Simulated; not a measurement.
# Slab bands of 1 layer of Pb on Cu(111)

Aim: the slab bands of 1 layer of Pb on Cu(111), with their weight on the outer layers.

Calculated with an electronic-structure code; plane-wave DFT, LDA, built-in PAW, in the first sound run; inputs show where later runs differ.

## 1. The structure

The cell holds 9 atoms: 8 Cu and 1 Pb. Its edges and angles: a = 2.553 Å, b = 2.553 Å, c = 34.674 Å, α = 90.0°, β = 90.0°, γ = 60.0°. Vacuum lies along c.

## 2. Relaxing the slab

The structure is relaxed first, because levels and dipoles at a surface follow the positions of the outer atoms.

The input, input.yaml:

```yaml
crystal:
  lattice:
    - [2.5526554801, 0.0, 0.0]
    - [1.27632774, 2.2106644929, 0.0]
    - [0.0, 0.0, 34.6738757742]
  atoms:
    - { symbol: Cu, position: [0.3333333333, 0.3333333333, 0.2595614075] }
    - { symbol: Cu, position: [0.6666666667, 0.6666666667, 0.3196710556] }
    - { symbol: Cu, position: [0.0, 0.0, 0.3797807038] }
    - { symbol: Cu, position: [0.3333333333, 0.3333333333, 0.4398903519] }
    - { symbol: Cu, position: [0.6666666667, 0.6666666667, 0.5] }
    - { symbol: Cu, position: [0.0, 0.0, 0.5601096481] }
    - { symbol: Cu, position: [0.3333333333, 0.3333333333, 0.6202192962] }
    - { symbol: Cu, position: [0.6666666667, 0.6666666667, 0.6803289444] }
    - { symbol: Pb, position: [0.0, 0.0, 0.7404385925] }
kpoints:
  mp_grid: { grid: [18, 18, 1] }
hamiltonian:
  xc: lda
scf:
  occupations: { method: fermi_dirac, width: 0.1 }
  convergence: { dr2_threshold: 1.0e-08 }
efield:
  axis: 3
  dipole_correction: true
  ramp_position: 0.97
  ramp_width: 0.06
relax:
  f_tol: 0.01
  max_steps: 60
  constraints: [{ sites: [2, 3, 4, 5] }]
output:
  write_potential: true
  write_density: true
  volumetric_format: npy
```

Command:

```
$ dft run input.yaml --threads 4 --pin off --max-ram 12288MiB --backend cpu --events-out ev --progress --plain --runs-dir out
```

Numbers of over 12 decimals in the logs are rounded to 6 here.

What it wrote:

```text
Engine: dft, aarch64-unknown-linux-gnu
Pseudopotentials: kind: paw
Pseudopotential: Cu, paw, valence charge 19, recommended cutoff 420 eV (normal), Cu.paw
Pseudopotential: Pb, paw, valence charge 14, recommended cutoff 420 eV (normal), Pb.paw
Functional definition: SPW92
  exchange = slater_x
  correlation = pw_c
Crystal: 9 atoms, lattice volume = 195.667 Å³
Basis set: ecut = 420 eV, 3901 PW (Γ)
Bands: 100, of which v1, the nominal top of the filled ones, is band 83 counted from 1 (82 counted from 0)
Symmetry: 6 space group operations
Space group: P3m1 (ITA 156), of the structure as read, at distance tolerance 5.8e-5 Å
k-points: 37 of 324 (time reversal used)
Non-local potential: Cu, projectors of the file, l = 0: 3, l = 1: 2, l = 2: 3, l = 3: 1
Non-local potential: Pb, projectors of the file, l = 0: 2, l = 1: 2, l = 2: 2, l = 3: 2
PAW form: soft (Blöchl's): semilocal exchange-correlation on the pseudo side does not see the compensation charge
PAW frozen core: Cu, regenerated for the run's functional, and the local potential with it (the file was generated under x = pbe(κ = 0.804, μ = 0.219515), c = pbe(β = 0.066725))
PAW frozen core: Pb, regenerated for the run's functional, and the local potential with it (the file was generated under x = pbe(κ = 0.804, μ = 0.219515), c = pbe(β = 0.066725))
PAW one-centre angular grid: Cu, 590 points (default); XC on 64 Gauss nodes
PAW one-centre angular grid: Pb, 590 points (default); XC on 64 Gauss nodes
Initial density: superposition of atomic densities (neutral atoms: chi_scale 0, normalization atom), corrected by the library's trained network
Initial wavefunctions: pseudopotential atomic-orbital guess
Functional: x = slater, c = lda
SCF iter   1: F=—  HF=-64042.762245 eV  |F-HF|=—  |Δ(HF+E_count)|=         —  Δρ=2.06e-2  dr2=6.31e0  ethr=1.77e-3  p=0.069 e·Å  D=6.34e-2 V/Å  ΔV_dip=-2.20 eV  dr2_dipole=4.19e0  V_vac-E_F(+/−)=3.00/5.19 eV  ⟨swp⟩=9.2  Hψ=18044  notcnv=0  defer=145
efield: sawtooth ramp at fractional position 0.9700 (set: `efield.ramp_position`, or a place that a band, a saddle search or an elastic batch's reference lends), width 0.0600; the density the first Hamiltonian is built on has a dipole p = 0.069 e·Å; the dipole correction subtracts the counter field D = 6.34e-2 V/Å, which shifts the + side's vacuum level by -2.20 eV against the − side's; the planar-averaged density in the ramp window peaks in size at 4.5e-5 e/Å³
preconditioner: auto → LDOS  [metal: Δε(μ)=0.045 eV  Ē_g=10.564 eV  σ=0.100 eV  W_gap=0.11  n_scr=28 (ndim 8)  ℏωp=26.8 eV  f_vac=0.429  D(μ)=3.36/eV (n_scr^D=18)  β→1.0]
SCF iter   2: F=—  HF=-64043.127221 eV  |F-HF|=—  |Δ(HF+E_count)|=   3.65e-1  Δρ=4.37e-2  dr2=2.02e0  ethr=1.77e-3  p=0.061 e·Å  D=5.63e-2 V/Å  ΔV_dip=-1.95 eV  dr2_dipole=3.34e-4  V_vac-E_F(+/−)=3.37/5.32 eV  ⟨swp⟩=2.8  Hψ=6339  notcnv=0  defer=250
SCF iter   3: F=—  HF=-64042.716443 eV  |F-HF|=—  |Δ(HF+E_count)|=   4.11e-1  Δρ=2.27e-2  dr2=5.77e-1  ethr=1.22e-3  p=0.060 e·Å  D=5.51e-2 V/Å  ΔV_dip=-1.91 eV  dr2_dipole=3.21e-2  V_vac-E_F(+/−)=3.33/5.25 eV  ⟨swp⟩=2.2  Hψ=4930  notcnv=0  defer=253
SCF iter   4: F=—  HF=-64042.580360 eV  |F-HF|=—  |Δ(HF+E_count)|=   1.36e-1  Δρ=2.69e-3  dr2=1.62e-2  ethr=3.48e-4  p=0.056 e·Å  D=5.17e-2 V/Å  ΔV_dip=-1.79 eV  dr2_dipole=5.24e-3  V_vac-E_F(+/−)=3.34/5.13 eV  ⟨swp⟩=2.4  Hψ=5888  notcnv=0  defer=254
SCF iter   5: F=—  HF=-64042.578983 eV  |F-HF|=—  |Δ(HF+E_count)|=   1.38e-3  Δρ=1.46e-3  dr2=3.41e-3  ethr=9.75e-6  p=0.056 e·Å  D=5.17e-2 V/Å  ΔV_dip=-1.79 eV  dr2_dipole=3.86e-4  V_vac-E_F(+/−)=3.36/5.15 eV  ⟨swp⟩=3.1  Hψ=7651  notcnv=0  defer=251
SCF iter   6: F=—  HF=-64042.578618 eV  |F-HF|=—  |Δ(HF+E_count)|=   3.64e-4  Δρ=6.18e-4  dr2=5.99e-4  ethr=2.05e-6  p=0.056 e·Å  D=5.17e-2 V/Å  ΔV_dip=-1.79 eV  dr2_dipole=7.89e-5  V_vac-E_F(+/−)=3.37/5.16 eV  ⟨swp⟩=2.3  Hψ=6195  notcnv=0  defer=251
SCF iter   7: F=—  HF=-64042.578578 eV  |F-HF|=—  |Δ(HF+E_count)|=   4.02e-5  Δρ=1.52e-4  dr2=3.98e-5  ethr=3.61e-7  p=0.056 e·Å  D=5.18e-2 V/Å  ΔV_dip=-1.80 eV  dr2_dipole=3.65e-6  V_vac-E_F(+/−)=3.37/5.16 eV  ⟨swp⟩=2.3  Hψ=5504  notcnv=0  defer=251
SCF iter   8: F=—  HF=-64042.578600 eV  |F-HF|=—  |Δ(HF+E_count)|=   2.18e-5  Δρ=5.89e-5  dr2=6.36e-6  ethr=2.40e-8  p=0.056 e·Å  D=5.18e-2 V/Å  ΔV_dip=-1.80 eV  dr2_dipole=7.21e-7  V_vac-E_F(+/−)=3.37/5.16 eV  ⟨swp⟩=2.9  Hψ=6951  notcnv=0  defer=251
SCF iter   9: F=—  HF=-64042.578555 eV  |F-HF|=—  |Δ(HF+E_count)|=   4.48e-5  Δρ=2.11e-5  dr2=1.40e-6  ethr=3.83e-9  p=0.056 e·Å  D=5.19e-2 V/Å  ΔV_dip=-1.80 eV  dr2_dipole=2.53e-10  V_vac-E_F(+/−)=3.37/5.17 eV  ⟨swp⟩=2.5  Hψ=6208  notcnv=0  defer=252
SCF iter  10: F=—  HF=-64042.578557 eV  |F-HF|=—  |Δ(HF+E_count)|=   1.88e-6  Δρ=9.74e-6  dr2=2.63e-7  ethr=8.42e-10  p=0.056 e·Å  D=5.19e-2 V/Å  ΔV_dip=-1.80 eV  dr2_dipole=4.64e-11  V_vac-E_F(+/−)=3.37/5.17 eV  ⟨swp⟩=2.1  Hψ=4967  notcnv=0  defer=252
SCF iter  11: F=—  HF=-64042.578557 eV  |F-HF|=—  |Δ(HF+E_count)|=   1.78e-7  Δρ=4.06e-6  dr2=4.65e-8  ethr=1.59e-10  p=0.056 e·Å  D=5.19e-2 V/Å  ΔV_dip=-1.80 eV  dr2_dipole=6.32e-11  V_vac-E_F(+/−)=3.37/5.17 eV  ⟨swp⟩=2.1  Hψ=5125  notcnv=0  defer=252
SCF iter  12: F=-64042.578557 eV  HF=-64042.578557 eV  |F-HF|=2.80e-9  |Δ(HF+E_count)|=   5.30e-8  Δρ=1.84e-6  dr2=7.94e-9  ethr=6.02e-12  p=0.056 e·Å  D=5.19e-2 V/Å  ΔV_dip=-1.80 eV  dr2_dipole=1.84e-9  V_vac-E_F(+/−)=3.37/5.17 eV  ⟨swp⟩=11.4  Hψ=28117  notcnv=0
SCF 1 converged in 12 iterations: F = -64042.578557 eV  dr2 = 7.94e-9
  greatest PAW one-centre occupation: 1.000 electrons in one spin orbital (limit 2), on the Cu atom at site 0 (counted from 0), in its partial waves of l = 0
relax step   1: F+E_penalty+E_count = -64042.57855731 eV  Δ(F+E_penalty+E_count) = +0.000e0 eV  max|allowed force component| = 3.032e0 eV/Å  Δτ_max = 0.0000 Å  (12 SCF iters, accepted)
Initial density: handed on by an earlier stage of this run
Initial wavefunctions: those handed on with the density
iter 1 solved again at ethr=7.68e-5 eV; its pass at ethr=3.10e-3 eV (dr2=1.27e-1 eV) is discarded
SCF iter   1: F=—  HF=-64043.104978 eV  |F-HF|=—  |Δ(HF+E_count)|=         —  Δρ=9.66e-3  dr2=1.23e-1  ethr=7.68e-5  p=0.056 e·Å  D=5.19e-2 V/Å  ΔV_dip=-1.80 eV  dr2_dipole=9.09e-4  V_vac-E_F(+/−)=3.36/5.16 eV  ⟨swp⟩=2.7  Hψ=18790  notcnv=0  defer=177
[...]
SCF iter  11: F=—  HF=-64043.169552 eV  |F-HF|=—  |Δ(HF+E_count)|=   1.11e-7  Δρ=9.99e-6  dr2=2.52e-7  ethr=6.33e-10  p=0.056 e·Å  D=5.14e-2 V/Å  ΔV_dip=-1.78 eV  dr2_dipole=5.07e-8  V_vac-E_F(+/−)=3.32/5.10 eV  ⟨swp⟩=2.0  Hψ=4538  notcnv=0  defer=245
SCF iter  12: F=—  HF=-64043.169552 eV  |F-HF|=—  |Δ(HF+E_count)|=   4.04e-8  Δρ=1.92e-6  dr2=1.05e-8  ethr=1.52e-10  p=0.056 e·Å  D=5.14e-2 V/Å  ΔV_dip=-1.78 eV  dr2_dipole=3.57e-10  V_vac-E_F(+/−)=3.32/5.10 eV  ⟨swp⟩=2.0  Hψ=5019  notcnv=0  defer=245
SCF iter  13: F=-64043.169552 eV  HF=-64043.169552 eV  |F-HF|=1.09e-10  |Δ(HF+E_count)|=   1.02e-8  Δρ=7.49e-7  dr2=9.60e-10  ethr=6.02e-12  p=0.056 e·Å  D=5.14e-2 V/Å  ΔV_dip=-1.78 eV  dr2_dipole=5.47e-11  V_vac-E_F(+/−)=3.32/5.10 eV  ⟨swp⟩=10.6  Hψ=25928  notcnv=0
SCF 3 converged in 13 iterations: F = -64043.169552 eV  dr2 = 9.60e-10
relax step   3: F+E_penalty+E_count = -64043.16955205 eV  Δ(F+E_penalty+E_count) = -9.847e-2 eV  max|allowed force component| = 1.262e-1 eV/Å  Δτ_max = 0.1307 Å  (13 SCF iters, accepted)
[...]
relax step   4: F+E_penalty+E_count = -64043.17293907 eV  Δ(F+E_penalty+E_count) = -3.387e-3 eV  max|allowed force component| = 1.168e-2 eV/Å  Δτ_max = 0.0472 Å  (12 SCF iters, accepted)
SCF iter   1: F=—  HF=-64043.173034 eV  |F-HF|=—  |Δ(HF+E_count)|=         —  Δρ=2.59e-4  dr2=6.82e-5  ethr=1.46e-7  p=0.055 e·Å  D=5.07e-2 V/Å  ΔV_dip=-1.76 eV  dr2_dipole=1.76e-12  V_vac-E_F(+/−)=3.34/5.10 eV  ⟨swp⟩=3.6  Hψ=8331  notcnv=0  defer=242
efield: sawtooth ramp at fractional position 0.9700 (set: `efield.ramp_position`, or a place that a band, a saddle search or an elastic batch's reference lends), width 0.0600; the density the first Hamiltonian is built on has a dipole p = 0.055 e·Å; the dipole correction subtracts the counter field D = 5.07e-2 V/Å, which shifts the + side's vacuum level by -1.76 eV against the − side's; the planar-averaged density in the ramp window peaks in size at 2.2e-5 e/Å³
preconditioner: auto → LDOS  [metal: Δε(μ)=0.003 eV  Ē_g=10.653 eV  σ=0.100 eV  W_gap=0.01  n_scr=28 (ndim 8)  ℏωp=26.8 eV  f_vac=0.427  D(μ)=2.99/eV (n_scr^D=18)  β→1.0]
SCF iter   2: F=—  HF=-64043.173018 eV  |F-HF|=—  |Δ(HF+E_count)|=   1.52e-5  Δρ=1.61e-4  dr2=4.57e-5  ethr=4.11e-8  p=0.055 e·Å  D=5.08e-2 V/Å  ΔV_dip=-1.76 eV  dr2_dipole=3.03e-8  V_vac-E_F(+/−)=3.34/5.10 eV  ⟨swp⟩=2.0  Hψ=7270  notcnv=0  defer=242
SCF iter   3: F=—  HF=-64043.173016 eV  |F-HF|=—  |Δ(HF+E_count)|=   2.11e-6  Δρ=2.15e-4  dr2=6.04e-5  ethr=2.75e-8  p=0.055 e·Å  D=5.06e-2 V/Å  ΔV_dip=-1.76 eV  dr2_dipole=3.08e-6  V_vac-E_F(+/−)=3.34/5.10 eV  ⟨swp⟩=2.7  Hψ=6473  notcnv=0  defer=242
SCF iter   4: F=—  HF=-64043.173013 eV  |F-HF|=—  |Δ(HF+E_count)|=   2.92e-6  Δρ=7.24e-5  dr2=6.76e-6  ethr=2.75e-8  p=0.055 e·Å  D=5.07e-2 V/Å  ΔV_dip=-1.76 eV  dr2_dipole=1.80e-7  V_vac-E_F(+/−)=3.34/5.10 eV  ⟨swp⟩=2.0  Hψ=5442  notcnv=0  defer=242
SCF iter   5: F=—  HF=-64043.172961 eV  |F-HF|=—  |Δ(HF+E_count)|=   5.26e-5  Δρ=2.63e-5  dr2=8.81e-7  ethr=4.07e-9  p=0.055 e·Å  D=5.07e-2 V/Å  ΔV_dip=-1.76 eV  dr2_dipole=4.18e-8  V_vac-E_F(+/−)=3.34/5.10 eV  ⟨swp⟩=2.2  Hψ=5949  notcnv=0  defer=242
SCF iter   6: F=—  HF=-64043.172961 eV  |F-HF|=—  |Δ(HF+E_count)|=   1.74e-7  Δρ=6.16e-6  dr2=5.67e-8  ethr=5.31e-10  p=0.055 e·Å  D=5.07e-2 V/Å  ΔV_dip=-1.76 eV  dr2_dipole=5.02e-10  V_vac-E_F(+/−)=3.34/5.10 eV  ⟨swp⟩=2.2  Hψ=5337  notcnv=0  defer=242
SCF iter   7: F=-64043.172961 eV  HF=-64043.172961 eV  |F-HF|=8.00e-9  |Δ(HF+E_count)|=   1.54e-8  Δρ=1.55e-6  dr2=8.88e-9  ethr=6.02e-12  p=0.055 e·Å  D=5.07e-2 V/Å  ΔV_dip=-1.76 eV  dr2_dipole=6.03e-9  V_vac-E_F(+/−)=3.34/5.10 eV  ⟨swp⟩=9.8  Hψ=30477  notcnv=0
SCF 5 converged in 7 iterations: F = -64043.172961 eV  dr2 = 8.88e-9
relax step   5: F+E_penalty+E_count = -64043.17296059 eV  Δ(F+E_penalty+E_count) = -2.152e-5 eV  max|allowed force component| = 2.992e-4 eV/Å  Δτ_max = 0.0027 Å  (7 SCF iters, accepted)
NSCF: frozen V_eff on 37 k-points
the band table was solved once a step of the walk had ended and its energy, with any forces and stress, was formed, with the checks that follow a solve (18660 applications of the Hamiltonian). They found nothing against the state; the energy, forces and stress were not computed again (output.eigenvalues in the input reference)
WARN: The output density's exchange-correlation potential varies sharply where the density is thin. Do not read a vacuum level from v_tot or v_xc, or from such a field of the output density. On a cell that repeats whose density bears no net charge and no dipole along the vacuum's axis use v_es (v_loc + v_h of the components); under efield.dipole_correction with no amplitude use v_es + v_field, which holds any externa [...]
SCF converged after 7 iterations
Free energy (F): -64043.172961 eV
Harris-Foulkes:  -64043.172961 eV  (|F-HF|=8.00e-9)
Internal energy: -64043.076814 eV  (E = F + TS)
E sigma→0 (E₀):  -64043.124887 eV
Entropy (-TS):   -0.096147 eV (-10.683 meV/atom)
Fermi energy:    8.066732 eV
Dipole field:    D = 0.050774 V/Å  (p = 0.054903 e·Å, saw-weighted, corrected)
Work function:   Φ+ = 3.3408 eV   Φ− = 5.1013 eV
Levels:          The Fermi level and band energies are counted from a zero that moves with the ramp; work functions are not
--- Per-component energies (eV) ---
  E_band       = -4285.703313
  E_kinetic    = 2714.508055
  E_local      = -619167.073792  (includes V_loc(G=0)·N_el)
  E_nonlocal   = 3509.929584
  E_hartree    = 306840.005603
  E_xc         = -939.417064
  E_vxc        = -1067.478696  (∫ρ·V_xc dr)
  E_paw        = -22851.459784  (= ΣΔE_a)
  E_vpaw       = -3957.472113  (= ΣTr[D̂ρ^β])
  E_aug_tail   = 0.001669  (compensation charges beyond the density's cutoff)
  E_efield     = 0.001394  (sawtooth field / dipole correction)
  E_vefield    = 1.879341  (∫n·V_field dr)
  E_ewald      = 265846.907952
  E_core_change = 3.519567  (= ΣΔE_core)
  E_smearing   = -0.096147  (= −TS)
  E_closure    = -0.000000  (closes the sum)
  Σ components = -64043.172961   (vs F -64043.172961, Δ=0.00e0)
--- Forces (eV/Å), atoms counted from 1 ---
  atom   1  Cu     0.00000000    -0.00000000    -0.00029918
  atom   2  Cu     0.00000000    -0.00000000    -0.00014173
  atom   3  Cu     0.00000000    -0.00000000     0.40801710
  atom   4  Cu     0.00000000     0.00000000     0.01944132
  atom   5  Cu    -0.00000000     0.00000000    -0.02518102
  atom   6  Cu    -0.00000000     0.00000000    -0.40229831
  atom   7  Cu    -0.00000000    -0.00000000     0.00013896
  atom   8  Cu    -0.00000000     0.00000000     0.00013701
  atom   9  Pb     0.00000000     0.00000000    -0.00005610
  max |Σ_I F_I| component: 2.42e-4 eV/Å
--- Band table (eV; the first three rows and the last of 37) ---
  k-point 0: bands = [... 79 lower, 6.1610, 6.1610, 6.2184, 6.3320, 6.3320, 6.4495, 6.4495, 7.6270, ... 13 higher]
  k-point 1: bands = [... 79 lower, 6.0490, 6.1644, 6.2427, 6.3350, 6.3806, 6.4521, 6.8262, 7.9058, ... 13 higher]
  k-point 2: bands = [... 79 lower, 6.0281, 6.1733, 6.2872, 6.3431, 6.4594, 6.6984, 7.3974, 8.5090, ... 13 higher]
  k-point 36: bands = [... 79 lower, 6.4148, 10.8204, 11.2143, 11.2515, 11.3696, 11.3860, 11.3884, 11.6595, ... 13 higher]
--- Relaxed structure (5 steps of the walk, 5 accepted, 0 SCFs on fresh bases) ---
  F+E_penalty+E_count = -64043.17296059 eV   max|allowed force component| = 2.992e-4 eV/Å
  atoms:
    - { symbol: Cu, position: [0.333333, 0.333333, 0.266089] }
    - { symbol: Cu, position: [0.666667, 0.666667, 0.322706] }
    - { symbol: Cu, position: [0.0, 0.0, 0.379781] }
    - { symbol: Cu, position: [0.333333, 0.333333, 0.4398903519] }
    - { symbol: Cu, position: [0.666667, 0.666667, 0.5] }
    - { symbol: Cu, position: [0.0, 0.0, 0.560110] }
    - { symbol: Cu, position: [0.333333, 0.333333, 0.617357] }
    - { symbol: Cu, position: [0.666667, 0.666667, 0.674579] }
    - { symbol: Pb, position: [8.491405885982178e-18, -4.245702942991057e-18, 0.748885] }
```

Elapsed: 1.8 min, on 4 threads of Arm Neoverse V2, shared host; peak memory 0.99 GiB.

Step by step:

| step | energy less that of the first step (eV) | largest force component (eV/Å) |
| --- | --- | --- |
| 1 | 0.0000 | 3.0317 |
| 2 | -0.4925 | 0.9151 |
| 3 | -0.5910 | 0.1262 |
| 4 | -0.5944 | 0.0117 |
| 5 | -0.5944 | 0.0003 |

The run keeps the 6 symmetry operations that it works with, so distortions that break them were not tested.

The atoms that moved most (Å):

| atom | dx | dy | dz | length |
| --- | --- | --- | --- | --- |
| Pb9 | 0.000 | 0.000 | 0.293 | 0.293 |
| Cu1 | 0.000 | 0.000 | 0.226 | 0.226 |
| Cu8 | 0.000 | 0.000 | -0.199 | 0.199 |
| Cu2 | 0.000 | 0.000 | 0.105 | 0.105 |
| Cu7 | 0.000 | 0.000 | -0.099 | 0.099 |

Numbers from this step:

* energy at zero smearing: -64043.1249 eV
* work function, upper face: 3.341 eV
* work function, lower face: 5.101 eV
* dipole along the normal: 0.05490 e·Å
* step between the vacuum levels: -1.761 eV

The relaxation took 5 steps and lowered the energy by 0.59 eV; the largest force on the free atoms ends at 3.0e-4 eV/Å.

The work function of the upper face is 3.34 eV.

[end of part 1 of 3]

[Logs are printed without paths, hosts, clocks, repeated set-up lines and the standing remarks that a program may print on its own settings, such as how far it seeks lower states.]

[Hosts, paths, dates, database ids (printed as entryN), source tags and the programs' standing remarks are cut or masked in the printed files.]

[Maps of the electrostatic potential energy from the program leave out the sawtooth potential of an applied field or a dipole correction, so their vacuum need not be flat; planar profiles and work functions include it.]
